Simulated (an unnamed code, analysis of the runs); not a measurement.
# Scatterers in a linear Cu chain, part 2 of 5

Wanted: T(E), conductance and thermopower of the chain with each of a few defects.

unnamed code; DFT PBEsol, plane waves, PAW; relaxation of a chain's period (the session's first sound run).

So far. Step 2 (Relaxation of atoms and period): The cell's length comes to 2.255 Å with no moment.

## Step 3: Bands of the perfect wire

This step: DFT PBEsol, plane waves, PAW; channels and complex bands of a perfect chain (unnamed code).

At the relaxed period the Bloch states of the perfect chain are found at each energy: those that move forward count the open channels, and those that decay describe how a disturbance dies away inside the wire itself. An energy step of 0.035 eV is under the 0.039 eV that the program asks for its thermal average at 300 K.

input.yaml

```yaml
crystal:
  lattice:
    - [7.5, 0.0, 0.0]
    - [0.0, 7.5, 0.0]
    - [0.0, 0.0, 2.255292233]
  atoms:
    - { symbol: Cu, position: [0.5, 0.5, 0.0] }
kpoints:
  mp_grid: { grid: [1, 1, 36] }
scf:
  occupations: { method: fermi_dirac, width: 0.05 }
hamiltonian:
  xc: pbesol
output:
  transmission:
    e_range: [-2, 2]
    de: 0.035
    kmesh: [1, 1]
    reduced_basis: true
    leads: [[0, 0]]
```

Command:

```
$ dft run input.yaml --threads 4 --pin off --max-ram 8192MiB --backend cpu --events-out ev --progress --plain --runs-dir out
```

Numbers of over 12 decimals in the logs are rounded to 6 here.

Log:

```text
[...]
Crystal: 1 atoms, lattice volume = 126.860 Å³
Basis set: ecut = 420 eV, 2479 PW (Γ)
Bands: 14, of which v1, the nominal top of the filled ones, is band 10 counted from 1 (9 counted from 0)
Symmetry: 16 space group operations
[...]
k-points: 19 of 36
[...]
SCF iter   1: F=—  HF=-6586.388952 eV  |F-HF|=—  |Δ(HF+E_count)|=         —  Δρ=3.75e-3  dr2=8.49e-3  ethr=1.77e-3  ⟨swp⟩=5.2  Hψ=1497  notcnv=0
[...]
SCF iter   7: F=-6586.390820 eV  HF=-6586.390820 eV  |F-HF|=2.94e-9  |Δ(HF+E_count)|=   2.99e-8  Δρ=1.40e-6  dr2=1.34e-9  ethr=5.26e-10  ⟨swp⟩=4.6  Hψ=800  notcnv=0
SCF 1 converged in 7 iterations: F = -6586.390820 eV  dr2 = 1.34e-9
[...]
transmission: 3 of 18 steps passed
transmission: 6 of 18 steps passed
[...]
transmission: 18 of 18 steps passed
SCF converged after 7 iterations
Free energy (F): -6586.390820 eV
[...]
Internal energy: -6586.376601 eV  (E = F + TS)
E sigma→0 (E₀):  -6586.383711 eV
Entropy (-TS):   -0.014220 eV (-14.220 meV/atom)
Fermi energy:    -3.290405 eV
[...]
--- Band table (eV; the first three rows and the last of 19) ---
  k-point 0: bands = [... 6 lower, -4.2230, -4.2205, -3.3652, -3.3652, -0.2037, -0.2037, 1.5849, 2.9176]
  k-point 1: bands = [... 6 lower, -4.2198, -4.2173, -3.3875, -3.3875, -0.1681, -0.1681, 1.6067, 2.9397]
  k-point 2: bands = [... 6 lower, -4.2104, -4.2080, -3.4518, -3.4518, -0.0637, -0.0637, 1.6722, 3.0061]
  k-point 18: bands = [... 6 lower, -3.8088, -3.8083, -3.4271, 0.8687, 3.9496, 6.9543, 6.9543, 8.6377]
--- Transmission ---
  basis      : 497 plane waves across, 3 finite elements along
  points     : 1, standing for a mesh of 1 x 1
  filling    : by the input's occupations and mesh, since the crystals that have channels conduct as metals do. If one of these is a semiconductor, that mesh has misplaced its level
  energies   : 115 from -2.000000 to 1.990000 eV about the Fermi level, 0.035000 eV apart; the leads are filled to 0.000000 eV, and channels, transmission and decay are at -0.005000 eV
  crystal 0  : Cu1, at the sites [0, 0], period 2.2553 Å: whole cells are its period
    offset         : up to 0.0000 Å between an atom of the period and one for which it stands
    filled         : 47.9 meV over the level at which it is neutral
    channels       : 1.000000e0 a spin
    conductance    : 1.5287e14 S/m² at 300 K; may be off by some 0.0 % by where its bands' edges are placed, 39.9 % from the distance to neutral
```

It took 7.5 s on 4 threads of Intel Xeon Platinum 8488C (Sapphire Rapids), shared host; peak memory 0.47 GiB.

Numbers from this step:

| Property | Result |
| --- | --- |
| energy at zero smearing | -6586.3837 eV |
| channels at the energy nearest the Fermi level, one spin | 1 |
| conductance of the lead as this run defines it | 1.110 G₀ |
| band gap | 0 eV |

Open channels of the lead, one spin against energy, zero at the Fermi level:

| energy (eV) | open channels of the lead, one spin |
| --- | --- |
| -2.000 | 1 |
| -1.790 | 3 |
| -1.615 | 3 |
| -1.405 | 3 |
| -1.195 | 3 |
| -0.985 | 4 |
| -0.810 | 6 |
| -0.600 | 6 |
| -0.390 | 4 |
| -0.215 | 4 |
| -0.005 | 1 |
| 0.205 | 1 |
| 0.415 | 1 |
| 0.590 | 1 |
| 0.800 | 1 |
| 1.010 | 1 |
| 1.185 | 1 |
| 1.395 | 1 |
| 1.605 | 1 |
| 1.815 | 1 |

The slowest values at each energy, most degenerate partners merged, listed up to 1.5 1/Å. Table of Im kz of the slowest decaying states by energy, zero at the Fermi level:

| energy (eV) | decay 1 (Å⁻¹) | decay 2 (Å⁻¹) | decay 3 (Å⁻¹) | decay 4 (Å⁻¹) |
| --- | --- | --- | --- | --- |
| -2.0000 | 0.270 | 0.649 | 1.10 | 1.11 |
| -1.7550 | 0.552 | 1.00 | 1.01 | 1.35 |
| -1.5100 | 0.427 | 0.883 | 0.889 | 1.33 |
| -1.2650 | 0.232 | 0.710 | 0.716 | 1.31 |
| -0.9850 | 0.308 | 0.316 | 1.28 | 1.28 |
| -0.7400 | 1.25 | 1.26 | 1.41 | - |
| -0.4950 | 0.208 | 0.210 | 1.22 | 1.24 |
| -0.2500 | 0.657 | 0.657 | 1.20 | 1.22 |
| -0.0050 | 0.134 | 0.237 | 0.856 | 0.856 |
| 0.2400 | 0.267 | 0.398 | 0.992 | 0.992 |
| 0.4850 | 0.335 | 0.506 | 1.10 | 1.10 |
| 0.7650 | 0.380 | 0.600 | 1.07 | 1.15 |
| 1.0100 | 0.401 | 0.667 | 1.04 | 1.14 |
| 1.2550 | 0.410 | 0.724 | 1.00 | 1.12 |
| 1.5000 | 0.408 | 0.773 | 0.968 | 1.11 |
| 1.7450 | 0.397 | 0.817 | 0.932 | 1.09 |

By hand: the program gives 1.5287 × 10^14 S/m² over the cell's cross-section of 56.25 Å² = 5.625 × 10^-19 m², so one cell conducts 8.599 × 10^-5 S. Divided by G0 = 2e²/h = 7.748 × 10^-5 S this is 1.11 G0, a resistance of 11.6 kΩ.

At the computed energy nearest the Fermi level there are 1 channel a spin, and the thermal average gives 1.11 G₀.

## Step 4: Transmission, 13 atoms, spin none

This step: DFT PBEsol, plane waves, PAW; transmission of a junction in a chain (unnamed code).

System of this step: linear Cu chain, one atom moved sideways, not relaxed. The cell holds 13 atoms: 13 Cu. Its edges and angles: a = 7.500 Å, b = 7.500 Å, c = 29.319 Å, α = 90.0°, β = 90.0°, γ = 90.0°. Regions: held atoms, 8 atoms (8 Cu); free atoms, 5 atoms (5 Cu). Vacuum lies along a and b. The structure's axis is c.

The cell is now read as a scatterer between two semi-infinite leads, named by two sites one period apart. The scattering states in its self-consistent potential are matched to the leads' states at each energy. One point across is taken, as for a wire in vacuum.

input.yaml

```yaml
crystal:
  lattice:
    - [7.5, 0.0, 0.0]
    - [0.0, 7.5, 0.0]
    - [0.0, 0.0, 29.318799029]
  atoms:
    - { symbol: Cu, position: [0.5, 0.5, 0.0] }
    - { symbol: Cu, position: [0.5, 0.5, 0.076923077] }
    - { symbol: Cu, position: [0.5, 0.5, 0.153846154] }
    - { symbol: Cu, position: [0.5, 0.5, 0.230769231] }
    - { symbol: Cu, position: [0.5, 0.5, 0.307692308] }
    - { symbol: Cu, position: [0.5, 0.5, 0.384615385] }
    - { symbol: Cu, position: [0.553333333, 0.5, 0.461538462] }
    - { symbol: Cu, position: [0.5, 0.5, 0.538461538] }
    - { symbol: Cu, position: [0.5, 0.5, 0.615384615] }
    - { symbol: Cu, position: [0.5, 0.5, 0.692307692] }
    - { symbol: Cu, position: [0.5, 0.5, 0.769230769] }
    - { symbol: Cu, position: [0.5, 0.5, 0.846153846] }
    - { symbol: Cu, position: [0.5, 0.5, 0.923076923] }
kpoints:
  mp_grid: { grid: [1, 1, 5] }
scf:
  occupations: { method: fermi_dirac, width: 0.05 }
hamiltonian:
  xc: pbesol
output:
  transmission:
    e_range: [-2, 2]
    de: 0.035
    kmesh: [1, 1]
    reduced_basis: true
    leads: [[12, 0]]
  dos: { projected: true, e_range: [-4, 3] }
  write_potential: true
  write_density: true
  volumetric_format: npy
  elf: true
```

Log:

```text
[...]
Crystal: 13 atoms, lattice volume = 1649.182 Å³
Basis set: ecut = 420 eV, 32305 PW (Γ)
Bands: 149, of which v1, the nominal top of the filled ones, is band 124 counted from 1 (123 counted from 0)
Symmetry: 4 space group operations
[...]
k-points: 3 of 5
[...]
SCF iter   1: F=—  HF=-85623.109849 eV  |F-HF|=—  |Δ(HF+E_count)|=         —  Δρ=4.43e-3  dr2=2.07e-1  ethr=1.77e-3  ⟨swp⟩=7.0  Hψ=1867  notcnv=0  defer=15
[...]
SCF iter  14: F=-85623.129968 eV  HF=-85623.129968 eV  |F-HF|=1.79e-8  |Δ(HF+E_count)|=   1.40e-7  Δρ=1.21e-6  dr2=2.41e-8  ethr=4.05e-11  ⟨swp⟩=10.0  Hψ=1984  notcnv=0
SCF 1 converged in 14 iterations: F = -85623.129968 eV  dr2 = 2.41e-8
[...]
transmission: 37 of 222 steps passed
transmission: 74 of 222 steps passed
[...]
transmission: 222 of 222 steps passed
WARN: The output density's exchange-correlation potential varies sharply where the density is thin. Do not read a vacuum level from v_tot or v_xc, or from such a field of the output density. On a cell that repeats whose density bears no net charge and no dipole along the vacuum's axis use v_es (v_loc + v_h of the components); under efield.dipole_correction with no amplitude use v_es + v_field, which holds any externa [...]
SCF converged after 14 iterations
Free energy (F): -85623.129968 eV
[...]
Internal energy: -85622.939677 eV  (E = F + TS)
E sigma→0 (E₀):  -85623.034823 eV
Entropy (-TS):   -0.190291 eV (-14.638 meV/atom)
Fermi energy:    -3.307869 eV
[...]
--- Band table (eV) ---
  k-point 0: bands = [... 120 lower, -3.4581, -3.4573, -3.3939, -3.3811, -2.7711, -2.7486, -1.2467, -1.2054, ... 21 higher]
  k-point 1: bands = [... 120 lower, -3.4821, -3.4398, -3.3977, -3.3877, -2.9964, -2.4950, -1.5669, -0.8778, ... 21 higher]
  k-point 2: bands = [... 120 lower, -3.4396, -3.4071, -3.4048, -3.3760, -3.2021, -2.2061, -1.8938, -0.5330, ... 21 higher]
--- Transmission ---
  basis      : 497 plane waves across, 37 finite elements along
  points     : 1, standing for a mesh of 1 x 1
[...]
crystal 0  : Cu1, at the sites [12, 0], period 2.2553 Å, over 27.06 Å; its Hamiltonian steps by up to 0.4 meV
[...]
filled         : 42.7 meV over the level at which it is neutral
    channels       : 1.000000e0 a spin
[...]
junction   : crystal 0 to crystal 0, -0.43 to 26.63 Å
    transmission   : 9.973015e-1 a spin
    error estimate : 4.068305e-5 a spin from the reduction of the transverse basis, at the most 9.715216e-3 at -0.775000 eV
    conductance    : 1.4757e14 S/m² at 300 K (1.4937e14 on every other energy)
    error estimate : 1.2 % from the energy spacing and 0.0 % from band edges of the leads and from resonances (wavevectors taken as independent; lower de), 0.1 % from the reduction of the transverse basis, 0.3 % from the steps of its leads' Hamiltonians or their offsets (lay more layers), 23.0 % from the distance to neutral
    resistance     : 3.0179e-4 Ω µm² beyond half of each lead's own
```

It took 50 s on 4 threads; peak memory 3.2 GiB.

Numbers from this step:

| Quantity | Value |
| --- | --- |
| energy at zero smearing | -85623.0348 eV |
| transmission at the energy nearest the Fermi level, one spin | 0.9973 |
| step of the lead's Hamiltonian | 0.4 meV |
| conductance of the junction | 1.071 G₀ |

Table of transmission, one spin by energy, zero at the Fermi level:

| energy (eV) | transmission, one spin |
| --- | --- |
| -2.000 | 0.995 |
| -1.895 | 0.996 |
| -1.790 | 1.61 |
| -1.685 | 2.21 |
| -1.615 | 2.50 |
| -1.510 | 2.79 |
| -1.405 | 2.91 |
| -1.300 | 2.96 |
| -1.195 | 2.97 |
| -1.090 | 3.61 |
| -0.985 | 3.88 |
| -0.915 | 4.07 |
| -0.810 | 5.90 |
| -0.740 | 5.97 |
| -0.705 | 5.93 |
| -0.600 | 5.46 |
| -0.495 | 3.31 |
| -0.390 | 3.81 |
| -0.285 | 3.84 |
| -0.215 | 3.83 |
| -0.110 | 2.24 |
| -0.005 | 0.997 |
| 0.100 | 0.998 |
| 0.205 | 0.998 |
| 0.310 | 0.997 |
| 0.415 | 0.997 |
| 0.485 | 0.997 |
| 0.590 | 0.997 |
| 0.695 | 0.997 |
| 0.800 | 0.996 |
| 0.905 | 0.996 |
| 1.010 | 0.996 |
| 1.115 | 0.996 |
| 1.185 | 0.996 |
| 1.290 | 0.996 |
| 1.395 | 0.996 |
| 1.500 | 0.996 |
| 1.605 | 0.995 |
| 1.710 | 0.995 |
| 1.815 | 0.995 |
| 1.885 | 0.995 |

Table of open channels of the lead, one spin by energy, zero at the Fermi level:

| energy (eV) | open channels of the lead, one spin |
| --- | --- |
| -2.000 | 1 |
| -1.895 | 1 |
| -1.790 | 3 |
| -1.685 | 3 |
| -1.615 | 3 |
| -1.510 | 3 |
| -1.405 | 3 |
| -1.300 | 3 |
| -1.195 | 3 |
| -1.090 | 4 |
| -0.985 | 4 |
| -0.915 | 6 |
| -0.810 | 6 |
| -0.705 | 6 |
| -0.600 | 6 |
| -0.495 | 4 |
| -0.390 | 4 |
| -0.285 | 4 |
| -0.215 | 4 |
| -0.110 | 3 |
| -0.005 | 1 |
| 0.100 | 1 |
| 0.205 | 1 |
| 0.310 | 1 |
| 0.415 | 1 |
| 0.485 | 1 |
| 0.590 | 1 |
| 0.695 | 1 |
| 0.800 | 1 |
| 0.905 | 1 |
| 1.010 | 1 |
| 1.115 | 1 |
| 1.185 | 1 |
| 1.290 | 1 |
| 1.395 | 1 |
| 1.500 | 1 |
| 1.605 | 1 |
| 1.710 | 1 |
| 1.815 | 1 |
| 1.885 | 1 |

Projected DOS an atom over height of the atomic layer and energy from the Fermi level. Layers: Cu Cu Cu Cu Cu Cu Cu Cu Cu Cu Cu Cu Cu (hydrogen named only where alone); broadened by a Gaussian of 0.15 eV, since few k-points sample the long cell.

Ten even steps from '_' (0.0 states/eV) to '@' (9.8 states/eV), each cell a mean:
```
__________________________
__________________________
__________________________
__________________________
__________________________
............__............
--------------------------
++++**++**********++**++++
@@@@@@@@@@@@@@@@@@@@@@@@@@
%%%%%%%%%%%%%%%%%%%%%%%%%%
==========--==--==========
::::::::::::--::::::::::::
--------------------------
::::::::::......::::::::::
__________________________
__________________________
__________________________
__________________________
__________________________
__________________________
__________________________
__________________________
```
Columns: height of the atomic layer (Å) from 1.1e-9 to 27.1; rows upwards: energy from the Fermi level (eV) from -3.98 to 1.47.

Electrostatic potential energy in the ca plane at fractional y = 0.500, with atoms of Cu within 0.2 Å of it. With pseudopotentials it is smooth inside the atoms' cores, unlike the true potential.

Values in eV, 11 rows by 16 columns, each cell a mean:
```
  2   2   2   2   2   2   2   2   2   2   2   2   2   2   2   2
  2   2   2   2   2   2   2   2   2   2   2   2   2   2   2   2
  0   1   2   2   2   2   2   2   2   2   2   2   2   2   2   2
-16  -2  -1   0  -1  -1   0  -1   0  -2   0  -2   0  -1   0  -1
-52 -14 -32 -13 -26 -21 -18 -29 -11 -34  -8 -34 -11 -28 -19 -20
-40 -12 -51 -25 -42 -36 -31 -46 -21 -52 -17 -52 -22 -45 -33 -34
 -3  -2 -20  -7 -15 -12 -10 -17  -6 -21  -4 -21  -6 -17 -11 -12
  2   1   0   1   0   1   1   0   1   0   1   0   1   0   1   1
  2   2   2   2   2   2   2   2   2   2   2   2   2   2   2   2
  2   2   2   2   2   2   2   2   2   2   2   2   2   2   2   2
  2   2   2   2   2   2   2   2   2   2   2   2   2   2   2   2
```
Columns run along c (16.0 Å, from fractional 0.45 to 1.00 of the cell; values clipped at the 3rd and 97th percentile), rows up along a (7.5 Å). Atoms in or near the plane, at fractional coordinates: Cu at (0.46, 0.55), Cu at (0.54, 0.50), Cu at (0.62, 0.50), Cu at (0.69, 0.50), Cu at (0.77, 0.50), Cu at (0.85, 0.50), Cu at (0.92, 0.50).

ELF in the ca plane at fractional y = 0.500, with atoms of Cu within 0.2 Å of it. It is the smooth field of the valence electrons, not physical close to the nuclei.

Values, 11 rows by 16 columns, each cell a mean:
```
0.03 0.02 0.01 0.01 0.01 0.01 0.01 0.01 0.01 0.01 0.01 0.01 0.01 0.01 0.01 0.01
0.11 0.07 0.05 0.04 0.05 0.05 0.04 0.05 0.04 0.05 0.04 0.05 0.04 0.05 0.04 0.05
0.18 0.16 0.16 0.14 0.15 0.15 0.14 0.15 0.14 0.15 0.14 0.15 0.14 0.15 0.14 0.14
0.20 0.20 0.20 0.23 0.20 0.21 0.21 0.19 0.22 0.19 0.23 0.19 0.22 0.19 0.21 0.21
0.58 0.20 0.29 0.22 0.26 0.24 0.23 0.27 0.21 0.30 0.20 0.29 0.21 0.27 0.23 0.23
0.36 0.20 0.57 0.25 0.45 0.37 0.32 0.51 0.22 0.60 0.20 0.59 0.23 0.49 0.33 0.35
0.20 0.22 0.21 0.20 0.21 0.21 0.21 0.21 0.21 0.22 0.21 0.22 0.21 0.21 0.21 0.21
0.18 0.18 0.18 0.20 0.20 0.20 0.20 0.19 0.21 0.19 0.21 0.19 0.21 0.19 0.20 0.20
0.06 0.07 0.12 0.10 0.12 0.11 0.11 0.12 0.11 0.12 0.10 0.12 0.11 0.12 0.11 0.11
0.01 0.02 0.03 0.03 0.03 0.03 0.03 0.03 0.03 0.04 0.03 0.03 0.03 0.03 0.03 0.03
0.01 0.00 0.01 0.00 0.01 0.01 0.01 0.01 0.00 0.01 0.00 0.01 0.00 0.01 0.01 0.01
```
Columns run along c (16.0 Å, from fractional 0.45 to 1.00 of the cell), rows up along a (7.5 Å). Atoms in or near the plane, at fractional coordinates: Cu at (0.46, 0.55), Cu at (0.54, 0.50), Cu at (0.62, 0.50), Cu at (0.69, 0.50), Cu at (0.77, 0.50), Cu at (0.85, 0.50), Cu at (0.92, 0.50).

Valence density in the ca plane at fractional y = 0.500, with atoms of Cu within 0.2 Å of it. It is the smooth field of the valence electrons, not physical close to the nuclei.

Ten steps, logarithmic in the rise over the least value, from '0' (0 e/Å³) to '9' (53 e/Å³), each cell a mean:
```
00000000000000000000000000000000000000000000
00000000000000000000000000000000000000000000
00000000000000000000000000000000000000000000
00000000000000000000000000000000000000000000
00000000000000000000000000000000000000000000
00000000000000000000000000000000000000000000
22100000000000000000000000000000000000000000
67410012100012100012100012210012210012210001
89721256421146521146521136631136631136641125
78521389731379831269841269951159951159962148
33211278621268731258731158741148841147851137
00000134210134310124310124310024320013421013
00000001000001000001000001000000000000100000
00000000000000000000000000000000000000000000
00000000000000000000000000000000000000000000
00000000000000000000000000000000000000000000
00000000000000000000000000000000000000000000
00000000000000000000000000000000000000000000
00000000000000000000000000000000000000000000
00000000000000000000000000000000000000000000
```
Columns run along c (16.0 Å, from fractional 0.45 to 1.00 of the cell), rows up along a (7.5 Å). Atoms in or near the plane, at fractional coordinates: Cu at (0.46, 0.55), Cu at (0.54, 0.50), Cu at (0.62, 0.50), Cu at (0.69, 0.50), Cu at (0.77, 0.50), Cu at (0.85, 0.50), Cu at (0.92, 0.50).

By hand: the program gives 1.4757 × 10^14 S/m² over the cell's cross-section of 56.25 Å² = 5.625 × 10^-19 m², so one cell conducts 8.301 × 10^-5 S. Divided by G0 = 2e²/h = 7.748 × 10^-5 S this is 1.07 G0, a resistance of 12.0 kΩ.

The conductance is 1.07 G₀, with 1 channel a spin open in the lead. The lead's Hamiltonian steps by 0.4 meV, which the program lets pass, though it counts in the error estimate. The largest term of the program's error estimate is 23 %.

## Step 5: Landauer integrals, 13 atoms

This step: Landauer integrals over the computed T(E), interpolated linearly between its energies (analysis of the runs above).

Conductance and thermopower are moments of T(E) over the thermal window; sliding the window along E stands for a gate that leaves T(E) rigid.

Numbers from this step:

* conductance at 300 K, interpolated from T(E): 1.119 G₀
* thermopower at 300 K: 32.55 μV/K
* Lorenz number over L0: 1.307

T(E) held rigid; rough near sharp steps of T(E). The conductance at 300 K by shift of the leads' level:

shift of the leads' level (eV), conductance at 300 K (G₀) and a bar from the least value:
```
    -1.65       2.35 ########
    -1.55       2.68 ##########
    -1.45       2.86 ###########
    -1.40       2.91 ############
    -1.30       2.95 ############
    -1.20       3.01 ############
    -1.10       3.48 ###############
    -1.05       3.71 #################
    -0.95       4.07 ###################
    -0.85       5.26 ##########################
    -0.75       5.89 ##############################
    -0.65       5.67 #############################
    -0.60       5.44 ###########################
    -0.50       4.22 ####################
    -0.40       3.79 #################
    -0.30       3.83 #################
    -0.20       3.70 #################
    -0.15       3.24 ##############
    -0.05       1.54 ###
     0.05       1.02 
     0.15       1.00 
     0.20       1.00 
     0.30       1.00 
     0.40       1.00 
     0.50       1.00 
     0.60       1.00 
     0.65       1.00 
     0.75       1.00 
     0.85       1.00 
     0.95       1.00 
     1.05       1.00 
     1.10       1.00 
     1.20       1.00 
     1.30       1.00 
     1.40       1.00 
     1.45       1.00 
     1.55       1.00 
     1.65       1.00
```

T(E) held rigid; rough near sharp steps of T(E). The thermopower at 300 K by shift of the leads' level:

shift of the leads' level (eV), thermopower at 300 K (μV/K) and a bar from the least value:
```
    -1.65      -13.1 #
    -1.55       -6.9 ####
    -1.40       -1.9 ######
    -1.30       -0.9 ######
    -1.20       -4.8 #####
    -1.10      -11.3 ##
    -0.95      -12.0 ##
    -0.85      -16.7 
    -0.75       -1.3 ######
    -0.65        5.3 #########
    -0.50       22.7 ################
    -0.40       -0.2 #######
    -0.30        0.2 #######
    -0.15       30.9 ###################
    -0.05       59.4 ##############################
     0.05        8.7 ##########
     0.15        0.3 #######
     0.30        0.0 #######
     0.40        0.0 #######
     0.50        0.0 #######
     0.65        0.0 #######
     0.75        0.0 #######
     0.85        0.0 #######
     0.95        0.0 #######
     1.10        0.0 #######
     1.20        0.0 #######
     1.30        0.0 #######
     1.40        0.0 #######
     1.55        0.0 #######
     1.65        0.0 #######
```

The two levels move by half the bias each and T(E) is held rigid. Current from the zero-bias T(E) against bias:

| bias (V) | current from the zero-bias T(E) (μA) |
| --- | --- |
| 0.000 | 0 |
| 0.100 | 9.09 |
| 0.200 | 20.5 |
| 0.300 | 35.2 |
| 0.400 | 52.7 |
| 0.500 | 71.2 |
| 0.600 | 89.9 |
| 0.700 | 109 |
| 0.800 | 127 |
| 0.900 | 146 |
| 1.000 | 165 |
| 1.100 | 187 |
| 1.200 | 211 |
| 1.300 | 236 |
| 1.400 | 263 |
| 1.500 | 289 |
| 1.600 | 316 |
| 1.700 | 341 |
| 1.800 | 364 |
| 1.900 | 384 |
| 2.000 | 403 |

By hand, Mott's formula: S = −(π²k²T/3e) d ln T/dE, and π²k²T/3e = 7.33 μV/K × eV at 300 K. The computed T is 2.01 at -0.075 eV and 0.998 at +0.065 eV, so d ln T/dE ≈ -4.99 per eV and S ≈ 36.6 μV/K, against 32.6 from the integrals.

The thermopower is 32.6 μV/K. The Lorenz ratio is 1.31, where the Wiedemann-Franz law gives 1. Moving the level by up to 0.1 eV either way gives 1.7 to 59 μV/K.

(Part 2 of 5 ends here.)

[Logs are printed without paths, hosts, clocks, repeated set-up lines and the standing remarks that a program may print on its own settings, such as how far it seeks lower states.]

[Hosts, paths, dates, database ids (printed as entryN), source tags and the programs' standing remarks are cut or masked in the printed files.]
